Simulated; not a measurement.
**Simulated STM of Al(100)-c(2x2)-Si, bridge site**

Wanted: filled- and empty-state images of Al(100)-c(2x2)-Si, bridge site.

Main program and level: unnamed code; plane-wave DFT, r2SCAN, built-in PAW, in the first sound run; inputs show where later runs differ.

### 1. The structure

The cell holds 9 atoms: 8 Al and 1 Si. Cell: a = 4.050 Å, b = 4.050 Å, c = 24.958 Å, α = 90.0°, β = 90.0°, γ = 90.0°. Vacuum lies along c.

### 2. Relaxation

The structure is relaxed first, because levels and dipoles at a surface follow the positions of the outer atoms.

input.yaml

```yaml
crystal:
  lattice:
    - [4.05, 0.0, 0.0]
    - [0.0, 4.05, 0.0]
    - [0.0, 0.0, 24.9584498931]
  atoms:
    - { symbol: Al, position: [0.0, 0.5, 0.3405660222] }
    - { symbol: Al, position: [0.5, 0.0, 0.3405660222] }
    - { symbol: Al, position: [0.0, 0.0, 0.4217008686] }
    - { symbol: Al, position: [0.5, 0.5, 0.4217008686] }
    - { symbol: Al, position: [0.0, 0.5, 0.5028357151] }
    - { symbol: Al, position: [0.5, 0.0, 0.5028357151] }
    - { symbol: Al, position: [0.0, 0.0, 0.5839705616] }
    - { symbol: Al, position: [0.5, 0.5, 0.5839705616] }
    - { symbol: Si, position: [0.25, 0.75, 0.6594339778] }
kpoints:
  mp_grid: { grid: [7, 7, 1] }
hamiltonian:
  xc: r2scan
scf:
  occupations: { method: fermi_dirac, width: 0.1 }
  convergence: { dr2_threshold: 1.0e-08 }
efield:
  axis: 3
  dipole_correction: true
  ramp_position: 0.97
  ramp_width: 0.06
relax:
  f_tol: 0.015
  max_steps: 90
  constraints: [{ sites: [0, 1, 2, 3] }]
output:
  write_potential: true
  write_density: true
  volumetric_format: npy
```

Run with:

```console
$ dft run input.yaml --threads 2 --pin off --max-ram 3072MiB --backend cpu --events-out ev --progress --plain --runs-dir out
```

Numbers of over 12 decimals in the logs are rounded to 6 here.

Log:

```text
Engine: dft, x86_64-unknown-linux-gnu
Pseudopotentials: kind: paw
Pseudopotential: Al, paw, valence charge 3, recommended cutoff 500 eV (meta_gga), Al.paw
Pseudopotential: Si, paw, valence charge 4, recommended cutoff 500 eV (meta_gga), Si.paw
Functional definition: r2SCAN
  parameter k0 = 0.174
  parameter k1 = 0.065
  parameter a1 = 4.9479
  exchange = r2scan_x(k0 = k0, k1 = k1, a1 = a1)
  correlation = r2scan_c
Crystal: 9 atoms, lattice volume = 409.381 Å³
Basis set: ecut = 500 eV, 10499 PW (Γ), exchange–correlation on 120×120×768 points (64 copies of the dense FFT grid, shifted against one another)
Bands: 23, of which v1, the nominal top of the filled ones, is band 14 counted from 1 (13 counted from 0)
Symmetry: 4 space group operations
Space group: Cmm2 (ITA 35), of the structure as read, at distance tolerance 7.4e-5 Å
k-points: 16 of 49
Non-local potential: Al, projectors of the file, l = 0: 2, l = 1: 2, l = 2: 1
Non-local potential: Si, projectors of the file, l = 0: 2, l = 1: 2, l = 2: 2
PAW form: soft (Blöchl's): semilocal exchange-correlation on the pseudo side does not see the compensation charge
PAW frozen core: Al, regenerated for the run's functional (the file was generated under x = pbe(κ = 0.804, μ = 0.219515), c = pbe(β = 0.066725))
PAW frozen core: Si, regenerated for the run's functional (the file was generated under x = pbe(κ = 0.804, μ = 0.219515), c = pbe(β = 0.066725))
PAW one-centre angular grid: Al, 302 points (default); XC on 160 Gauss nodes
PAW one-centre angular grid: Si, 302 points (default); XC on 160 Gauss nodes
Initial density: superposition of atomic densities (neutral atoms: chi_scale 0, normalization atom), corrected by the library's trained network
Initial wavefunctions: pseudopotential atomic-orbital guess
Functional: x = r2scan, c = r2scan; τ floored in thin density (d = 2e-4 eV/Å³)
SCF iter   1: F=—  HF=-4958.731678 eV  |F-HF|=—  |Δ(HF+E_count)|=         —  Δρ=2.57e-3  dr2=1.19e-1  dr2_τ=3.22e-2  ethr=1.77e-3  p=-0.091 e·Å  D=-4.02e-2 V/Å  ΔV_dip=1.00 eV  dr2_dipole=1.07e-3  V_vac-E_F(+/−)=5.12/4.11 eV  ⟨swp⟩=8.8  Hψ=2562  notcnv=0
efield: sawtooth ramp at fractional position 0.9700 (set: `efield.ramp_position`, or a place that a band, a saddle search or an elastic batch's reference lends), width 0.0600; the density the first Hamiltonian is built on has a dipole p = -0.091 e·Å; the dipole correction subtracts the counter field D = -4.02e-2 V/Å, which shifts the + side's vacuum level by +1.00 eV against the − side's; the planar-averaged density in the ramp window peaks in size at 1.7e-5 e/Å³
preconditioner: auto → LDOS  [metal: Δε(μ)=0.065 eV  Ē_g=6.581 eV  σ=0.100 eV  W_gap=0.16  n_scr=40 (ndim 8)  ℏωp=9.7 eV  f_vac=0.502  D(μ)=3.47/eV (n_scr^D=8)  β→1.0]
SCF iter   2: F=—  HF=-4958.780939 eV  |F-HF|=—  |Δ(HF+E_count)|=   4.93e-2  Δρ=8.22e-4  dr2=6.83e-3  dr2_τ=5.44e-5  ethr=4.25e-4  p=-0.080 e·Å  D=-3.55e-2 V/Å  ΔV_dip=0.89 eV  dr2_dipole=2.56e-4  V_vac-E_F(+/−)=5.31/4.42 eV  ⟨swp⟩=3.0  Hψ=843  notcnv=0
SCF iter   3: F=—  HF=-4958.781366 eV  |F-HF|=—  |Δ(HF+E_count)|=   4.27e-4  Δρ=2.45e-4  dr2=1.06e-3  dr2_τ=4.09e-6  ethr=2.44e-5  p=-0.078 e·Å  D=-3.46e-2 V/Å  ΔV_dip=0.86 eV  dr2_dipole=2.36e-4  V_vac-E_F(+/−)=5.29/4.42 eV  ⟨swp⟩=2.8  Hψ=641  notcnv=0
SCF iter   4: F=—  HF=-4958.781372 eV  |F-HF|=—  |Δ(HF+E_count)|=   5.24e-6  Δρ=7.35e-5  dr2=1.33e-4  dr2_τ=2.41e-7  ethr=3.77e-6  p=-0.079 e·Å  D=-3.48e-2 V/Å  ΔV_dip=0.87 eV  dr2_dipole=6.10e-6  V_vac-E_F(+/−)=5.29/4.42 eV  ⟨swp⟩=2.2  Hψ=536  notcnv=0
SCF iter   5: F=—  HF=-4958.781374 eV  |F-HF|=—  |Δ(HF+E_count)|=   2.32e-6  Δρ=1.97e-5  dr2=7.85e-6  dr2_τ=1.65e-8  ethr=4.74e-7  p=-0.079 e·Å  D=-3.48e-2 V/Å  ΔV_dip=0.87 eV  dr2_dipole=1.53e-8  V_vac-E_F(+/−)=5.29/4.43 eV  ⟨swp⟩=2.7  Hψ=561  notcnv=0
SCF iter   6: F=—  HF=-4958.781394 eV  |F-HF|=—  |Δ(HF+E_count)|=   1.97e-5  Δρ=5.83e-6  dr2=3.33e-7  dr2_τ=1.34e-9  ethr=2.80e-8  p=-0.079 e·Å  D=-3.47e-2 V/Å  ΔV_dip=0.87 eV  dr2_dipole=6.40e-9  V_vac-E_F(+/−)=5.29/4.43 eV  ⟨swp⟩=2.9  Hψ=615  notcnv=0
SCF iter   7: F=—  HF=-4958.781394 eV  |F-HF|=—  |Δ(HF+E_count)|=   1.78e-7  Δρ=1.49e-6  dr2=2.19e-8  dr2_τ=8.87e-11  ethr=1.19e-9  p=-0.079 e·Å  D=-3.47e-2 V/Å  ΔV_dip=0.87 eV  dr2_dipole=3.66e-10  V_vac-E_F(+/−)=5.30/4.43 eV  ⟨swp⟩=2.1  Hψ=611  notcnv=0
SCF iter   8: F=-4958.781394 eV  HF=-4958.781394 eV  |F-HF|=1.08e-9  |Δ(HF+E_count)|=   1.35e-8  Δρ=3.53e-7  dr2=1.84e-9  dr2_τ=3.84e-12  ethr=3.57e-11  p=-0.079 e·Å  D=-3.47e-2 V/Å  ΔV_dip=0.87 eV  dr2_dipole=2.77e-10  V_vac-E_F(+/−)=5.30/4.43 eV  ⟨swp⟩=10.5  Hψ=2586  notcnv=0
SCF 1 converged in 8 iterations: F = -4958.781394 eV  dr2 = 1.84e-9
  greatest PAW one-centre occupation: 0.738 electrons in one spin orbital (limit 2), on the Si atom at site 8 (counted from 0), in its partial waves of l = 0
relax step   1: F+E_penalty+E_count = -4958.78139377 eV  Δ(F+E_penalty+E_count) = +0.000e0 eV  max|allowed force component| = 1.072e0 eV/Å  Δτ_max = 0.0000 Å  (8 SCF iters, accepted)
Initial density: handed on by an earlier stage of this run
Initial wavefunctions: those handed on with the density
iter 1 solved again at ethr=3.41e-4 eV; its pass at ethr=3.10e-3 eV (dr2=9.54e-2 eV) is discarded
SCF iter   1: F=—  HF=-4958.859840 eV  |F-HF|=—  |Δ(HF+E_count)|=         —  Δρ=1.64e-3  dr2=8.58e-2  dr2_τ=9.05e-4  ethr=3.41e-4  p=-0.079 e·Å  D=-3.47e-2 V/Å  ΔV_dip=0.87 eV  dr2_dipole=3.29e-2  V_vac-E_F(+/−)=5.27/4.40 eV  ⟨swp⟩=1.4  Hψ=1475  notcnv=0
efield: sawtooth ramp at fractional position 0.9700 (set: `efield.ramp_position`, or a place that a band, a saddle search or an elastic batch's reference lends), width 0.0600; the density the first Hamiltonian is built on has a dipole p = -0.079 e·Å; the dipole correction subtracts the counter field D = -3.47e-2 V/Å, which shifts the + side's vacuum level by +0.87 eV against the − side's; the planar-averaged density in the ramp window peaks in size at 6.4e-8 e/Å³
preconditioner: auto → LDOS  [metal: Δε(μ)=0.027 eV  Ē_g=6.547 eV  σ=0.100 eV  W_gap=0.07  n_scr=40 (ndim 8)  ℏωp=9.7 eV  f_vac=0.499  D(μ)=3.88/eV (n_scr^D=10)  β→1.0]
SCF iter   2: F=—  HF=-4958.846744 eV  |F-HF|=—  |Δ(HF+E_count)|=   1.31e-2  Δρ=8.19e-4  dr2=1.15e-2  dr2_τ=9.28e-5  ethr=3.06e-4  p=-0.073 e·Å  D=-3.23e-2 V/Å  ΔV_dip=0.81 eV  dr2_dipole=2.04e-3  V_vac-E_F(+/−)=5.23/4.43 eV  ⟨swp⟩=2.8  Hψ=687  notcnv=0
[...]
SCF iter   1: F=—  HF=-4958.852421 eV  |F-HF|=—  |Δ(HF+E_count)|=         —  Δρ=1.45e-4  dr2=2.27e-4  dr2_τ=6.45e-6  ethr=1.33e-4  p=-0.071 e·Å  D=-3.15e-2 V/Å  ΔV_dip=0.79 eV  dr2_dipole=5.80e-5  V_vac-E_F(+/−)=5.21/4.43 eV  ⟨swp⟩=2.2  Hψ=751  notcnv=0
efield: sawtooth ramp at fractional position 0.9700 (set: `efield.ramp_position`, or a place that a band, a saddle search or an elastic batch's reference lends), width 0.0600; the density the first Hamiltonian is built on has a dipole p = -0.071 e·Å; the dipole correction subtracts the counter field D = -3.15e-2 V/Å, which shifts the + side's vacuum level by +0.79 eV against the − side's; the planar-averaged density in the ramp window peaks in size at 4.7e-8 e/Å³
preconditioner: auto → LDOS  [metal: Δε(μ)=0.029 eV  Ē_g=6.540 eV  σ=0.100 eV  W_gap=0.07  n_scr=40 (ndim 8)  ℏωp=9.7 eV  f_vac=0.498  D(μ)=3.72/eV (n_scr^D=10)  β→1.0]
SCF iter   2: F=—  HF=-4958.852415 eV  |F-HF|=—  |Δ(HF+E_count)|=   6.71e-6  Δρ=4.97e-5  dr2=5.60e-5  dr2_τ=1.43e-7  ethr=8.12e-7  p=-0.071 e·Å  D=-3.13e-2 V/Å  ΔV_dip=0.78 eV  dr2_dipole=2.27e-5  V_vac-E_F(+/−)=5.21/4.43 eV  ⟨swp⟩=3.1  Hψ=894  notcnv=0
SCF iter   3: F=—  HF=-4958.852410 eV  |F-HF|=—  |Δ(HF+E_count)|=   4.70e-6  Δρ=1.17e-5  dr2=1.36e-6  dr2_τ=4.54e-9  ethr=2.00e-7  p=-0.071 e·Å  D=-3.14e-2 V/Å  ΔV_dip=0.78 eV  dr2_dipole=3.76e-7  V_vac-E_F(+/−)=5.21/4.43 eV  ⟨swp⟩=2.8  Hψ=570  notcnv=0
SCF iter   4: F=—  HF=-4958.852426 eV  |F-HF|=—  |Δ(HF+E_count)|=   1.59e-5  Δρ=3.14e-6  dr2=1.10e-7  dr2_τ=8.63e-10  ethr=4.86e-9  p=-0.071 e·Å  D=-3.14e-2 V/Å  ΔV_dip=0.78 eV  dr2_dipole=1.45e-9  V_vac-E_F(+/−)=5.21/4.43 eV  ⟨swp⟩=2.1  Hψ=634  notcnv=0
SCF iter   5: F=-4958.852426 eV  HF=-4958.852426 eV  |F-HF|=7.42e-9  |Δ(HF+E_count)|=   1.66e-8  Δρ=7.42e-7  dr2=3.20e-9  dr2_τ=5.52e-11  ethr=3.57e-11  p=-0.071 e·Å  D=-3.14e-2 V/Å  ΔV_dip=0.78 eV  dr2_dipole=5.13e-10  V_vac-E_F(+/−)=5.21/4.43 eV  ⟨swp⟩=10.8  Hψ=2674  notcnv=0
SCF 4 converged in 5 iterations: F = -4958.852426 eV  dr2 = 3.20e-9
  greatest PAW one-centre occupation: 0.739 electrons in one spin orbital (limit 2), on the Si atom at site 8 (counted from 0), in its partial waves of l = 0
relax step   4: F+E_penalty+E_count = -4958.85242572 eV  Δ(F+E_penalty+E_count) = -1.903e-4 eV  max|allowed force component| = 2.216e-3 eV/Å  Δτ_max = 0.0074 Å  (5 SCF iters, accepted)
NSCF: frozen V_eff on 16 k-points
the band table was solved once a step of the walk had ended and its energy, with any forces and stress, was formed, with the checks that follow a solve (2572 applications of the Hamiltonian). They found nothing against the state; the energy, forces and stress were not computed again (output.eigenvalues in the input reference)
iter 1 solved again at ethr=1.14e-11 eV; its pass at ethr=3.10e-3 eV (dr2=3.18e-9 eV) is discarded
SCF iter   1: F=—  HF=-4958.852426 eV  |F-HF|=—  |Δ(HF+E_count)|=         —  Δρ=7.42e-7  dr2=3.20e-9  dr2_τ=5.51e-11  ethr=1.14e-11  p=-0.071 e·Å  D=-3.14e-2 V/Å  ΔV_dip=0.78 eV  dr2_dipole=5.13e-10  V_vac-E_F(+/−)=5.21/4.43 eV  ⟨swp⟩=1.0  Hψ=2429  notcnv=0
efield: sawtooth ramp at fractional position 0.9700 (kept from the solve that this one continues, or follows in the run), width 0.0600; the density the first Hamiltonian is built on has a dipole p = -0.071 e·Å; the dipole correction subtracts the counter field D = -3.14e-2 V/Å, which shifts the + side's vacuum level by +0.78 eV against the − side's; the planar-averaged density in the ramp window peaks in size at 4.8e-8 e/Å³
SCF iter   2: F=-4958.852426 eV  HF=-4958.852426 eV  |F-HF|=2.00e-10  |Δ(HF+E_count)|=   9.91e-9  Δρ=1.95e-7  dr2=3.48e-10  dr2_τ=2.20e-12  ethr=1.14e-11  p=-0.071 e·Å  D=-3.14e-2 V/Å  ΔV_dip=0.78 eV  dr2_dipole=4.39e-12  V_vac-E_F(+/−)=5.21/4.43 eV  ⟨swp⟩=9.7  Hψ=2356  notcnv=0
SCF 5 converged in 2 iterations: F = -4958.852426 eV  dr2 = 3.48e-10
NSCF: frozen V_eff on 16 k-points
the band table was solved once a step of the walk had ended and its energy, with any forces and stress, was formed, with the checks that follow a solve (2357 applications of the Hamiltonian). They found nothing against the state; the energy, forces and stress were not computed again (output.eigenvalues in the input reference)
WARN: The output density's exchange-correlation potential varies sharply where the density is thin. Do not read a vacuum level from v_tot or v_xc, or from such a field of the output density. On a cell that repeats whose density bears no net charge and no dipole along the vacuum's axis use v_es (v_loc + v_h of the components); under efield.dipole_correction with no amplitude use v_es + v_field, which holds any externa [...]
SCF converged after 2 iterations
Free energy (F): -4958.852426 eV
Harris-Foulkes:  -4958.852426 eV  (|F-HF|=2.00e-10)
Internal energy: -4958.726431 eV  (E = F + TS)
E sigma→0 (E₀):  -4958.789429 eV
Entropy (-TS):   -0.125994 eV (-13.999 meV/atom)
Fermi energy:    -0.115614 eV
Dipole field:    D = -0.031438 V/Å  (p = -0.071124 e·Å, saw-weighted, corrected)
Work function:   Φ+ = 5.2110 eV   Φ− = 4.4263 eV
Levels:          The Fermi level and band energies are counted from a zero that moves with the ramp; work functions are not
--- Per-component energies (eV) ---
  E_band       = -124.608444
  E_kinetic    = 211.417874
  E_local      = -6695.943965  (includes V_loc(G=0)·N_el)
  E_nonlocal   = 103.325682
  E_hartree    = 3280.979611
  E_xc         = -337.557016
  E_vxc        = -288.557235  (∫ρ·V_xc dr)
  E_paw        = -4303.028442  (= ΣΔE_a)
  E_vpaw       = -28.424909  (= ΣTr[D̂ρ^β])
  E_aug_tail   = -0.000000  (compensation charges beyond the density's cutoff)
  E_vtau       = 11.807896  (kinetic-family band-sum trace: ∫τ·v_τ [+ j·A + Jᵃ·Aᵃ] dr)
  E_efield     = 0.001118  (sawtooth field / dipole correction)
  E_vefield    = -0.193003  (∫n·V_field dr)
  E_ewald      = 2782.636005
  E_core_change = -0.557297  (= ΣΔE_core)
  E_smearing   = -0.125994  (= −TS)
  E_closure    = 0.000000  (closes the sum)
  Σ components = -4958.852426   (vs F -4958.852426, Δ=0.00e0)
--- Forces (eV/Å), atoms counted from 1 ---
  atom   1  Al    -0.13914385    -0.13914385     0.04106837
  atom   2  Al     0.13914385     0.13914385     0.04106837
  atom   3  Al    -0.06397348     0.06397348    -0.04070831
  atom   4  Al     0.06397348    -0.06397348    -0.04070831
  atom   5  Al     0.00042267     0.00042267    -0.00086755
  atom   6  Al    -0.00042267    -0.00042267    -0.00086755
  atom   7  Al    -0.00171671     0.00171671     0.00161170
  atom   8  Al     0.00171671    -0.00171671     0.00161170
  atom   9  Si     0.00000000    -0.00000000    -0.00222289
  max |Σ_I F_I| component: 1.45e-5 eV/Å
--- Band table (eV; the first three rows and the last of 16) ---
  k-point 0: bands = [... 10 lower, -1.4371, -1.2972, -0.4710, -0.0889, 0.1288, 0.5582, 0.6310, 1.5154, ... 5 higher]
  k-point 1: bands = [... 10 lower, -1.3177, -1.1227, -0.3793, 0.4785, 0.5573, 0.8426, 1.3634, 1.5530, ... 5 higher]
  k-point 2: bands = [... 10 lower, -1.1203, -0.7880, -0.6034, 0.4749, 0.9949, 1.1725, 1.5919, 1.7165, ... 5 higher]
  k-point 15: bands = [... 10 lower, -3.1653, -2.8145, -2.4643, -1.3034, -1.0590, -0.5591, -0.0890, 0.8881, ... 5 higher]
--- Relaxed structure (4 steps of the walk, 4 accepted, 0 SCFs on fresh bases) ---
  F+E_penalty+E_count = -4958.85242572 eV   max|allowed force component| = 2.216e-3 eV/Å
  atoms:
    - { symbol: Al, position: [0.0, 0.5, 0.340566] }
    - { symbol: Al, position: [0.5, 0.0, 0.340566] }
    - { symbol: Al, position: [0.0, 0.0, 0.4217008686] }
    - { symbol: Al, position: [0.5, 0.5, 0.4217008686] }
    - { symbol: Al, position: [0.000358267, 0.500358, 0.503463] }
    - { symbol: Al, position: [0.499642, -0.000358267, 0.503463] }
    - { symbol: Al, position: [-0.00678124, 0.00678124, 0.584010] }
    - { symbol: Al, position: [0.506781, 0.493219, 0.584010] }
    - { symbol: Si, position: [0.25, 0.75, 0.663182] }
```

The job ended after 1.7 min (2 threads of Intel Xeon Platinum 8259CL at 2.50GHz (Skylake/Cascade Lake), shared host; peak memory 1.3 GiB).

Relaxation path:

| step | energy less that of the first step (eV) | largest force component (eV/Å) |
| --- | --- | --- |
| 1 | 0.0000 | 1.0719 |
| 2 | -0.0643 | 0.3151 |
| 3 | -0.0708 | 0.0234 |
| 4 | -0.0710 | 0.0022 |

Forces are held to the 4 operations that the run works with; a distortion that breaks them can't arise in this run.

The atoms that moved most (Å):

| atom | dx | dy | dz | length |
| --- | --- | --- | --- | --- |
| Si9 | 0.000 | 0.000 | 0.094 | 0.094 |
| Al7 | -0.027 | 0.027 | 0.001 | 0.039 |
| Al8 | 0.027 | -0.027 | 0.001 | 0.039 |
| Al5 | 0.001 | 0.001 | 0.016 | 0.016 |
| Al6 | -0.001 | -0.001 | 0.016 | 0.016 |

Final coordinates:

```cif
data_structure
_symmetry_space_group_name_H-M 'P 1'
_symmetry_Int_Tables_number 1
_cell_length_a 4.0500
_cell_length_b 4.0500
_cell_length_c 24.9584
_cell_angle_alpha 90.000
_cell_angle_beta 90.000
_cell_angle_gamma 90.000
_cell_volume 409.38
loop_
_atom_site_label
_atom_site_type_symbol
_atom_site_fract_x
_atom_site_fract_y
_atom_site_fract_z
_atom_site_occupancy
Al1 Al 0.00000 0.50000 0.34057 1
Al2 Al 0.50000 0.00000 0.34057 1
Al3 Al 0.00000 0.00000 0.42170 1
Al4 Al 0.50000 0.50000 0.42170 1
Al5 Al 0.00036 0.50036 0.50346 1
Al6 Al 0.49964 0.99964 0.50346 1
Al7 Al 0.99322 0.00678 0.58401 1
Al8 Al 0.50678 0.49322 0.58401 1
Si9 Si 0.25000 0.75000 0.66318 1
```

Numbers from this step:

- energy at zero smearing: -4958.7894 eV
- work function, upper face: 5.211 eV
- work function, lower face: 4.426 eV
- dipole along the normal: -0.07112 e·Å
- step between the vacuum levels: 0.7846 eV

The relaxation took 4 steps and lowered the energy by 0.071 eV; the largest force on the free atoms ends at 0.0022 eV/Å.

The work function of the upper face is 5.21 eV.

[end of part 1 of 4]

[Logs are printed without paths, hosts, clocks, repeated set-up lines and the standing remarks that a program may print on its own settings, such as how far it seeks lower states.]

[Hosts, paths, dates, database ids (printed as entryN), source tags and the programs' standing remarks are cut or masked in the printed files.]
